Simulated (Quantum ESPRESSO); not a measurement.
# Band extrema and thermoelectric coefficients of ZrC (invented, zincblende type), part 3 of 6

How do electrons and holes move in ZrC (invented, zincblende type)? Find the band edges, their curvature and the transport coefficients against doping.

Quantum ESPRESSO 7.5; DFT PBE, scalar-relativistic, plane waves, PseudoDojo stringent norm-conserving pseudopotentials.

So far, gap on the ground-state mesh (eV): step 2 (a first look on a coarse mesh) 0.588; step 3 (relaxing the structure) 0.490. The relaxed cell has a = 5.092 Å (conventional setting).

## (4) Ground state

The self-consistent density of the unstrained cell, on which its band runs build.

File scf.in:

```
&control
   calculation = 'scf'
   prefix = 'x'
   outdir = './tmp'
   pseudo_dir = './pseudo'
   tprnfor = .true.
   tstress = .true.
/
&system
   ibrav = 0
   nat = 2
   ntyp = 2
   ecutwfc = 82.0
   occupations = 'fixed'
   nbnd = 10
/
&electrons
   conv_thr = 1.0d-12
   mixing_beta = 0.7
   electron_maxstep = 100
/
ATOMIC_SPECIES
 Zr     91.2240  Zr.upf
 C      12.0110  C.upf
CELL_PARAMETERS angstrom
     0.000000000    2.545836114    2.545836114
     2.545836114    0.000000000    2.545836114
     2.545836114    2.545836114    0.000000000
ATOMIC_POSITIONS crystal
 Zr     0.000000000   0.000000000   0.000000000
 C      0.250000000   0.250000000   0.250000000
K_POINTS automatic
 10 10 10 0 0 0
```

Run with:

```sh
$ OMP_NUM_THREADS=1 mpirun -n 4 pw.x -nk 4 -in scf.in > scf.out
```

The log of the run:

```text
[banner, memory and clock lines left out]
Program PWSCF v.7.5

     Message from routine setup:
     using ibrav=0 with symmetry is DISCOURAGED, use correct ibrav instead

     G-vector sticks info

     bravais-lattice index     =            0
     lattice parameter (alat)  =       6.8037  a.u.
     unit-cell volume          =     222.6988 (a.u.)^3
     number of atoms/cell      =            2
     number of atomic types    =            2
     number of electrons       =        16.00
     number of Kohn-Sham states=           10
     kinetic-energy cutoff     =      82.0000  Ry
     charge density cutoff     =     328.0000  Ry
     scf convergence threshold =      1.0E-12
     mixing beta               =       0.7000
     number of iterations used =            8  plain     mixing
     Exchange-correlation= PBE
                           (   1   4   3   4   0   0   0)

     celldm(1)=   6.803687  celldm(2)=   0.000000  celldm(3)=   0.000000
     celldm(4)=   0.000000  celldm(5)=   0.000000  celldm(6)=   0.000000

     crystal axes: (cart. coord. in units of alat)
               a(1) = (   0.000000   0.707107   0.707107 )
               a(2) = (   0.707107   0.000000   0.707107 )
               a(3) = (   0.707107   0.707107   0.000000 )

     reciprocal axes: (cart. coord. in units 2 pi/alat)
               b(1) = ( -0.707107  0.707107  0.707107 )
               b(2) = (  0.707107 -0.707107  0.707107 )
               b(3) = (  0.707107  0.707107 -0.707107 )

     PseudoPot. # 1 for Zr read from file:
     ./pseudo/Zr.upf
     Pseudo is Norm-conserving + core correction, Zval = 12.0
     Using radial grid of 1622 points,  6 beta functions with:
                l(1) =   0
                l(2) =   0
                l(3) =   1
                l(4) =   1
                l(5) =   2
                l(6) =   2

     PseudoPot. # 2 for C  read from file:
     ./pseudo/C.upf
     Pseudo is Norm-conserving + core correction, Zval =  4.0
     Using radial grid of 1248 points,  4 beta functions with:
                l(1) =   0
                l(2) =   0
                l(3) =   1
                l(4) =   1

     atomic species   valence    mass     pseudopotential
     Zr               12.00    91.22400     Zr( 1.00)
     C                 4.00    12.01100     C ( 1.00)

     24 Sym. Ops. (no inversion) found

   Cartesian axes

     site n.     atom                  positions (alat units)
         1        Zr     tau(   1) = (   0.0000000   0.0000000   0.0000000  )
         2        C      tau(   2) = (   0.3535534   0.3535534   0.3535534  )

     number of k points=    47
                       cart. coord. in units 2pi/alat
        k(    1) = (   0.0000000   0.0000000   0.0000000), wk =   0.0020000
        k(    2) = (   0.0707107   0.0707107  -0.0707107), wk =   0.0160000
        k(    3) = (   0.1414214   0.1414214  -0.1414214), wk =   0.0160000
        k(    4) = (   0.2121320   0.2121320  -0.2121320), wk =   0.0160000
        k(    5) = (   0.2828427   0.2828427  -0.2828427), wk =   0.0160000
        k(    6) = (  -0.3535534  -0.3535534   0.3535534), wk =   0.0080000
        k(    7) = (   0.1414214  -0.0000000   0.0000000), wk =   0.0120000
        k(    8) = (   0.2121320   0.0707107  -0.0707107), wk =   0.0480000
        k(    9) = (   0.2828427   0.1414214  -0.1414214), wk =   0.0480000
        k(   10) = (   0.3535534   0.2121320  -0.2121320), wk =   0.0480000
        k(   11) = (  -0.2828427  -0.4242641   0.4242641), wk =   0.0480000
        k(   12) = (  -0.2121320  -0.3535534   0.3535534), wk =   0.0480000
        k(   13) = (  -0.1414214  -0.2828427   0.2828427), wk =   0.0480000
        k(   14) = (  -0.0707107  -0.2121320   0.2121320), wk =   0.0480000
        k(   15) = (   0.0000000  -0.1414214   0.1414214), wk =   0.0240000
        k(   16) = (   0.2828427  -0.0000000   0.0000000), wk =   0.0120000
[...]
k(   40) = (   0.0000000  -0.2828427   0.4242641), wk =   0.0480000
        k(   41) = (  -0.1414214  -0.5656854   0.7071068), wk =   0.0480000
        k(   42) = (  -0.0707107  -0.4949747   0.6363961), wk =   0.0960000
        k(   43) = (   0.0000000  -0.4242641   0.5656854), wk =   0.0480000
        k(   44) = (  -0.7071068   0.1414214   0.0000000), wk =   0.0240000
        k(   45) = (  -0.1414214  -0.4242641   0.7071068), wk =   0.0480000
        k(   46) = (  -0.0707107  -0.3535534   0.6363961), wk =   0.0480000
        k(   47) = (  -0.7071068   0.2828427   0.0000000), wk =   0.0240000

     Dense  grid:    22227 G-vectors     FFT dimensions: (  40,  40,  40)

     Initial potential from superposition of free atoms

     starting charge      15.9976, renormalised to      16.0000
     Starting wfcs are   14 randomized atomic wfcs

     per-process dynamical memory:    23.3 Mb

     Self-consistent Calculation

     iteration #  1     ecut=    82.00 Ry     beta= 0.70
     Davidson diagonalization with overlap
     ethr =  1.00E-02,  avg # of iterations =  2.0

     total energy              =    -112.82369664 Ry
     estimated scf accuracy    <       0.98597321 Ry

     iteration #  2     ecut=    82.00 Ry     beta= 0.70
     Davidson diagonalization with overlap
     ethr =  6.16E-03,  avg # of iterations =  4.1

     total energy              =    -113.02674136 Ry
     estimated scf accuracy    <       1.92947754 Ry

     iteration #  3     ecut=    82.00 Ry     beta= 0.70
     Davidson diagonalization with overlap
     ethr =  6.16E-03,  avg # of iterations =  2.9

     total energy              =    -113.29790410 Ry
     estimated scf accuracy    <       0.03440632 Ry

     iteration #  4     ecut=    82.00 Ry     beta= 0.70
     Davidson diagonalization with overlap
     ethr =  2.15E-04,  avg # of iterations =  4.8

     total energy              =    -113.31914943 Ry
     estimated scf accuracy    <       0.01638371 Ry

     iteration #  5     ecut=    82.00 Ry     beta= 0.70
     Davidson diagonalization with overlap
     ethr =  1.02E-04,  avg # of iterations =  4.0

     total energy              =    -113.32469723 Ry
     estimated scf accuracy    <       0.01197911 Ry

     iteration #  6     ecut=    82.00 Ry     beta= 0.70
     Davidson diagonalization with overlap
     ethr =  7.49E-05,  avg # of iterations =  1.7

     total energy              =    -113.32501556 Ry
     estimated scf accuracy    <       0.00257998 Ry

     iteration #  7     ecut=    82.00 Ry     beta= 0.70
     Davidson diagonalization with overlap
     ethr =  1.61E-05,  avg # of iterations =  3.2

     total energy              =    -113.32509537 Ry
     estimated scf accuracy    <       0.00059584 Ry

[...]
iteration # 12     ecut=    82.00 Ry     beta= 0.70
     Davidson diagonalization with overlap
     ethr =  8.77E-11,  avg # of iterations =  3.9

     total energy              =    -113.32530017 Ry
     estimated scf accuracy    <          6.0E-10 Ry

     iteration # 13     ecut=    82.00 Ry     beta= 0.70
     Davidson diagonalization with overlap
     ethr =  3.75E-12,  avg # of iterations =  4.2

     total energy              =    -113.32530017 Ry
     estimated scf accuracy    <          5.5E-11 Ry

     iteration # 14     ecut=    82.00 Ry     beta= 0.70
     Davidson diagonalization with overlap
     ethr =  3.41E-13,  avg # of iterations =  3.2

     total energy              =    -113.32530017 Ry
     estimated scf accuracy    <          8.8E-12 Ry

     iteration # 15     ecut=    82.00 Ry     beta= 0.70
     Davidson diagonalization with overlap
     ethr =  1.00E-13,  avg # of iterations =  3.4

     End of self-consistent calculation

          k = 0.0000 0.0000 0.0000 (  2741 PWs)   bands (ev):

   -37.2124 -15.1251 -15.1251 -15.1251   0.9327   8.4998   8.4998   8.4998
    13.8380  13.8382

          k = 0.0707 0.0707-0.0707 (  2761 PWs)   bands (ev):

   -37.2088 -15.1674 -15.1309 -15.1309   1.0660   8.3366   8.5801   8.5801
    13.7299  13.7299

          k = 0.1414 0.1414-0.1414 (  2788 PWs)   bands (ev):

   -37.1993 -15.2763 -15.1459 -15.1459   1.4062   8.0739   8.7740   8.7740
    13.5869  13.5869

          k = 0.2121 0.2121-0.2121 (  2800 PWs)   bands (ev):

   -37.1875 -15.4074 -15.1644 -15.1644   1.7975   8.0362   8.9658   8.9658
    13.7085  13.7085

          k = 0.2828 0.2828-0.2828 (  2803 PWs)   bands (ev):

   -37.1779 -15.5109 -15.1793 -15.1793   2.0758   8.2777   9.0694   9.0694
    14.1684  14.1684

          k =-0.3536-0.3536 0.3536 (  2788 PWs)   bands (ev):

   -37.1742 -15.5499 -15.1849 -15.1849   2.1700   8.4617   9.0953   9.0953
    14.5195  14.5199

          k = 0.1414-0.0000 0.0000 (  2770 PWs)   bands (ev):

   -37.2076 -15.1674 -15.1398 -15.1398   1.1107   8.2199   8.6455   8.6455
    13.4153  13.9493

          k = 0.2121 0.0707-0.0707 (  2785 PWs)   bands (ev):

   -37.2000 -15.2483 -15.1574 -15.1516   1.3832   7.9734   8.8132   8.8430
    13.0689  13.9956

          k = 0.2828 0.1414-0.1414 (  2802 PWs)   bands (ev):

   -37.1890 -15.3680 -15.1768 -15.1705   1.7598   7.8950   8.9742   9.0623
    13.0186  14.1087

          k = 0.3536 0.2121-0.2121 (  2791 PWs)   bands (ev):

   -37.1787 -15.4763 -15.1927 -15.1907   2.0741   8.1187   9.0449   9.1959
    13.4116  14.4287

          k =-0.2828-0.4243 0.4243 (  2804 PWs)   bands (ev):

   -37.1730 -15.5339 -15.2098 -15.1938   2.2243   8.4494   9.0242   9.2286
    13.8736  14.5325

          k =-0.2121-0.3536 0.3536 (  2809 PWs)   bands (ev):

   -37.1743 -15.5210 -15.2148 -15.1850   2.1932   8.4258   8.9889   9.1946
    13.9676  14.2398

          k =-0.1414-0.2828 0.2828 (  2783 PWs)   bands (ev):

   -37.1819 -15.4426 -15.2054 -15.1676   1.9816   8.1035   8.9918   9.0874
    13.3798  14.2658

          k =-0.0707-0.2121 0.2121 (  2796 PWs)   bands (ev):

   -37.1929 -15.3276 -15.1839 -15.1481   1.6287   7.9752   8.8913   8.9131
    13.1889  13.9237

          k = 0.0000-0.1414 0.1414 (  2772 PWs)   bands (ev):

   -37.2032 -15.2218 -15.1554 -15.1341   1.2691   8.1298   8.6817   8.7419
    13.3848  13.8255

          k = 0.2828-0.0000 0.0000 (  2790 PWs)   bands (ev):

   -37.1949 -15.2749 -15.1781 -15.1781   1.5679   7.6964   9.0703   9.0703
    12.4981  14.2578

          k = 0.3536 0.0707-0.0707 (  2801 PWs)   bands (ev):

[...]
k = 0.4243 0.1414-0.1414 (  2773 PWs)   bands (ev):

[...]
k =-0.2121-0.4950 0.4950 (  2800 PWs)   bands (ev):

[...]
k =-0.1414-0.4243 0.4243 (  2787 PWs)   bands (ev):

[...]
k =-0.0707-0.3536 0.3536 (  2797 PWs)   bands (ev):

[...]
k = 0.0000-0.2828 0.2828 (  2804 PWs)   bands (ev):

[...]
k = 0.4243 0.0000-0.0000 (  2794 PWs)   bands (ev):

[...]
k = 0.4950 0.0707-0.0707 (  2795 PWs)   bands (ev):

[...]
k =-0.1414-0.5657 0.5657 (  2799 PWs)   bands (ev):

[...]
k =-0.0707-0.4950 0.4950 (  2802 PWs)   bands (ev):

[...]
k =-0.0000-0.4243 0.4243 (  2792 PWs)   bands (ev):

[...]
k = 0.5657-0.0000 0.0000 (  2790 PWs)   bands (ev):

[...]
k =-0.0707-0.6364 0.6364 (  2794 PWs)   bands (ev):

[...]
k = 0.0000-0.5657 0.5657 (  2812 PWs)   bands (ev):

[...]
k =-0.7071 0.0000 0.0000 (  2778 PWs)   bands (ev):

[...]
k = 0.2828 0.1414 0.0000 (  2800 PWs)   bands (ev):

[...]
k = 0.3536 0.2121-0.0707 (  2784 PWs)   bands (ev):

[...]
k =-0.2828-0.4243 0.5657 (  2785 PWs)   bands (ev):

[...]
k =-0.2121-0.3536 0.4950 (  2796 PWs)   bands (ev):

[...]
k = 0.4243 0.1414-0.0000 (  2796 PWs)   bands (ev):

[...]
k =-0.2121-0.4950 0.6364 (  2793 PWs)   bands (ev):

[...]
k =-0.1414-0.4243 0.5657 (  2794 PWs)   bands (ev):

[...]
k =-0.0707-0.3536 0.4950 (  2782 PWs)   bands (ev):

[...]
k = 0.0000-0.2828 0.4243 (  2790 PWs)   bands (ev):

   -37.1731 -15.4423 -15.2978 -15.1995   2.2778   8.1530   8.9005   9.6598
    12.8113  14.1238

          k =-0.1414-0.5657 0.7071 (  2797 PWs)   bands (ev):

   -37.1661 -15.4900 -15.2851 -15.2596   2.4856   7.4213   9.9353  10.4439
    11.7239  14.6354

          k =-0.0707-0.4950 0.6364 (  2797 PWs)   bands (ev):

   -37.1629 -15.4855 -15.3308 -15.2638   2.5750   7.7269   9.8563  10.6188
    11.4919  14.1765

          k = 0.0000-0.4243 0.5657 (  2799 PWs)   bands (ev):

   -37.1633 -15.4543 -15.3734 -15.2478   2.5646   8.1156   9.4555  10.4486
    11.5330  13.9441

          k =-0.7071 0.1414 0.0000 (  2806 PWs)   bands (ev):

   -37.1617 -15.5159 -15.3000 -15.2785   2.5999   7.3906  10.4351  10.7678
    11.3637  14.4136

          k =-0.1414-0.4243 0.7071 (  2781 PWs)   bands (ev):

   -37.1648 -15.4628 -15.3397 -15.2521   2.5252   8.0679   9.2161  10.4637
    11.8516  13.8889

          k =-0.0707-0.3536 0.6364 (  2790 PWs)   bands (ev):

   -37.1628 -15.4537 -15.3648 -15.2637   2.5811   8.2267   9.2368  10.6571
    11.4406  13.9031

          k =-0.7071 0.2828 0.0000 (  2782 PWs)   bands (ev):

   -37.1616 -15.4646 -15.3531 -15.2806   2.6148   7.9910   9.6406  10.7324
    11.2982  13.8649

     highest occupied, lowest unoccupied level (ev):    10.7812   11.2713

!    total energy              =    -113.32530017 Ry
     estimated scf accuracy    <          3.0E-13 Ry

     The total energy is the sum of the following terms:
     one-electron contribution =     -22.91398659 Ry
     hartree contribution      =      18.09830463 Ry
     xc contribution           =     -24.26776921 Ry
     ewald contribution        =     -84.24184900 Ry

     convergence has been achieved in  15 iterations

     Forces acting on atoms (cartesian axes, Ry/au):

     atom    1 type  1   force =    -0.00000000   -0.00000000    0.00000000
     atom    2 type  2   force =     0.00000000    0.00000000   -0.00000000

     Total force =     0.000000     Total SCF correction =     0.000000

     Computing stress (Cartesian axis) and pressure

          total   stress  (Ry/bohr**3)                   (kbar)     P=       -0.46
  -0.00000312  -0.00000000   0.00000000           -0.46       -0.00        0.00
  -0.00000000  -0.00000312   0.00000000           -0.00       -0.46        0.00
   0.00000000   0.00000000  -0.00000312            0.00        0.00       -0.46

     XML data file, charge density, pseudopotentials, collected wavefunctions
```

It took 7.6 s on 4 MPI ranks of Arm Neoverse V2, shared host; peak memory 0.08 GiB.

At this level the gap is 0.49 eV on the k-mesh of the self-consistent run, which can miss the band edges.

(Part 3 of 6 ends here.)

[Launcher and loader lines and one remark on files are left out of these logs.]

[Logs are printed without paths, hosts, clocks, repeated set-up lines and the standing remarks that a program may print on its own settings, such as how far it seeks lower states.]

[Hosts, paths, dates, database ids (printed as entryN), source tags and the programs' standing remarks are cut or masked in the printed files.]
